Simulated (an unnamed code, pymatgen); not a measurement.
## What cell gives these lines?

A single-phase powder gives the lines below with neutrons of λ = 1.225 Å. Its formula is BeAl2Ge2.

The pattern is calculated, not measured: kinematic powder neutron diffraction, constant wavelength, bound coherent scattering lengths of natural elements, Lorentz factor 1/(sin² θ cos θ), nuclear scattering alone (pymatgen; isotropic B of 0.74 Å² (Ge), 0.78 Å² (Al) and 0.96 Å² (Be)). In this Laue class inequivalent planes fall at the same angle; a line is named by one strong member, which may differ between radiations. Listed are the 25 strongest lines between 5° and 70°.

```tsv
2θ (°)	I
11.021	22.2
20.457	3.9
22.146	1.5
23.293	54.6
30.326	100.0
35.825	80.5
37.593	11.1
39.561	38.3
41.605	1.0
42.520	2.6
43.172	15.6
47.626	40.0
50.070	25.0
54.426	20.0
56.044	1.1
57.309	17.5
57.389	8.9
61.002	48.6
61.584	0.6
63.085	15.7
64.379	24.7
65.545	3.5
66.886	26.5
68.983	1.1
69.529	36.4
```

Q: What are the crystal system, the lattice parameters and the possible space groups?

The lines index on hexagonal axes, where 1/d² = 4(h² + hk + k²)/(3a²) + l²/c². Least squares over the listed lines gives 4/(3a²) = 0.084051 and 1/c² = 0.024580 Å⁻².

| 2θ (°) | 1/d² obs | hkl | 1/d² calc |
| --- | --- | --- | --- |
| 11.021 | 0.02458 | 001 | 0.02458 |
| 20.457 | 0.08405 | 100 | 0.08405 |
| 22.146 | 0.09832 | 002 | 0.09832 |
| 23.293 | 0.10863 | 011 | 0.10863 |
| 30.326 | 0.18237 | 012 | 0.18237 |
| 35.825 | 0.25215 | 110 | 0.25215 |
| 37.593 | 0.27673 | 111 | 0.27673 |
| 39.561 | 0.30528 | 103 | 0.30527 |
| 41.605 | 0.33621 | 200 | 0.33620 |
| 42.520 | 0.35047 | 112 | 0.35047 |
| 43.172 | 0.36078 | 201 | 0.36078 |
| 47.626 | 0.43453 | 202 | 0.43452 |
| 50.070 | 0.47733 | 104 | 0.47733 |
| 54.426 | 0.55743 | 023 | 0.55742 |
| 56.044 | 0.58835 | 210 | 0.58836 |
| 57.309 | 0.61293 | 121 | 0.61294 |
| 57.389 | 0.61450 | 005 | 0.61450 |
| 61.002 | 0.68668 | 122 | 0.68668 |
| 61.584 | 0.69855 | 105 | 0.69855 |
| 63.085 | 0.72947 | 024 | 0.72948 |
| 64.379 | 0.75646 | 300 | 0.75646 |
| 65.545 | 0.78104 | 301 | 0.78104 |
| 66.886 | 0.80958 | 213 | 0.80958 |
| 68.983 | 0.85478 | 302 | 0.85478 |
| 69.529 | 0.86666 | 115 | 0.86665 |

Cell: a = 3.9829 Å, c = 6.3783 Å; volume 87.6 Å³.

In the true structure no condition holds for general hkl: the lattice is primitive. The space group sets no further condition on zones or rows. Absences alone leave P3, P-3, P312, P321, P3m1, P31m, P-31m, P-3m1, P6, P-6, P6/m, P622, P6mm, P-6m2, P-62m and P6/mmm; intensities must choose among them.

In the model, 1 formula unit of BeAl2Ge2 fills the cell, 17.5 Å³ a site, density 3.95 g/cm³.

Structure used (BeAl2Ge2, P-3m1 (no. 164)):

```csv
site,atom,x,y,z
2d,Ge,1/3,2/3,0.1931
2d,Al,1/3,2/3,0.6240
1a,Be,0,0,0
```

A made-up structure: cell and coordinates come from a PBE relaxation of a made-up starting structure.

Run times and hardware (BeAl2Ge2), all on 4 threads of Arm Neoverse V2, shared host:

| program | run | level | atoms | k-mesh | cutoff | wall time |
| --- | --- | --- | --- | --- | --- | --- |
| pymatgen | neutron powder pattern | – | – | – | – | 1 s |
| unnamed code | cell relaxation | PBE | 5 | 8×8×4 | 420 eV | 7 s |

[Logs are printed without paths, hosts, clocks, repeated set-up lines and the standing remarks that a program may print on its own settings, such as how far it seeks lower states.]

[A formula made up here can match a known compound.]
